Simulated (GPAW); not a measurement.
Computed results, one entry a study.

**The basis that the transmission of a Ge chain with one Li atom in line needs**

The cell holds 11 atoms: 10 Ge and 1 Li. Cell: a = 9.000 Å, b = 9.000 Å, c = 26.265 Å, α = 90.0°, β = 90.0°, γ = 90.0°. Regions: left lead, 5 atoms (5 Ge); channel, 1 atom (1 Li); right lead, 5 atoms (5 Ge). Vacuum lies along a and b. The structure is stacked along c, and the current runs across the ab planes.

```
method                                             : GPAW LCAO, PAW setups; Landauer transmission from Green's functions with principal layers (ASE), zero bias (and 1 further level or step)
program                                            : GPAW 26.7.0
settings of one run                                : DZP basis, PBE, grid spacing 0.2 Å, smearing width 0.1 eV, energies (-2, 2, 0.05) eV, broadening 0.0001 eV, 1×1×3 SCF mesh, 16 k-points along the leads, period 7.05 Å, temperature 300 K, bias (0.1, 0.2, 0.5, 1, 1.5, 2) V
cost                                               : 6 runs, 1.9 min in all on 1 thread of Arm Neoverse V2, shared host (the runs of this entry)
notes                                              : The geometry was built from estimated bond lengths and not relaxed, so the numbers describe this model structure. The run had no spin polarisation, so a magnetic state, which chains and small molecules with open shells often have, wasn’t tested. The currents use the zero-bias T(E) throughout, which holds only while the bias is small against the distance to the nearest feature.
conductance                                        : 0.150 G₀
transmission at the Fermi level, mean of the spins : 0.151
thermopower                                        : -2.09 μV/K
```

In the dzp basis the junction conducts 0.150 G₀ at 300 K, with T = 0.151 a spin at the Fermi level; no smaller basis tried comes within 10 % of that conductance. At the Fermi level the three most open eigenchannels pass 0.061, 0.061 and 0.029.

## Ballistic transport through a C chain with an Ag atom bridging one bond, cheap and dear

The cell holds 13 atoms: 12 C and 1 Ag. Cell: a = 9.000 Å, b = 9.000 Å, c = 15.560 Å, α = 90.0°, β = 90.0°, γ = 90.0°. Regions: left lead, 6 atoms (6 C); channel, 1 atom (1 Ag); right lead, 6 atoms (6 C). Vacuum lies along a and b. The structure is stacked along c, and the current runs across the ab planes.

```
method                                             : GPAW LCAO, PAW setups; Landauer transmission from Green's functions with principal layers (ASE), zero bias (and 1 further level or step)
program                                            : GPAW 26.7.0
settings of one run                                : DZP basis, PBE, grid spacing 0.2 Å, smearing width 0.1 eV, energies (-3, 3, 0.075) eV, broadening 0.0001 eV, 1×1×5 SCF mesh, 22 k-points along the leads, period 5.12 Å, temperature 300 K, bias (0.1, 0.2, 0.5, 1, 1.5, 2) V
cost                                               : 6 runs, 2 min in all on 1 thread of Arm Neoverse V2, shared host (the runs of this entry)
notes                                              : The geometry was built from estimated bond lengths and not relaxed, so the numbers describe this model structure. The run had no spin polarisation, so a magnetic state, which chains and small molecules with open shells often have, wasn’t tested. The currents use the zero-bias T(E) throughout, which holds only while the bias is small against the distance to the nearest feature.
conductance                                        : 1.91 G₀
transmission at the Fermi level, mean of the spins : 1.91
thermopower                                        : about 0 (under 1.5 μV/K)
```

In the dzp basis the junction conducts 1.91 G₀ at 300 K, with T = 1.91 a spin at the Fermi level; the sz basis reaches that conductance within 10 %. At the Fermi level two eigenchannels carry the current (1.00 and 0.91).

[Logs are printed without paths, hosts, clocks, repeated set-up lines and the standing remarks that a program may print on its own settings, such as how far it seeks lower states.]

[Hosts, paths, dates, database ids (printed as entryN), source tags and the programs' standing remarks are cut or masked in the printed files.]
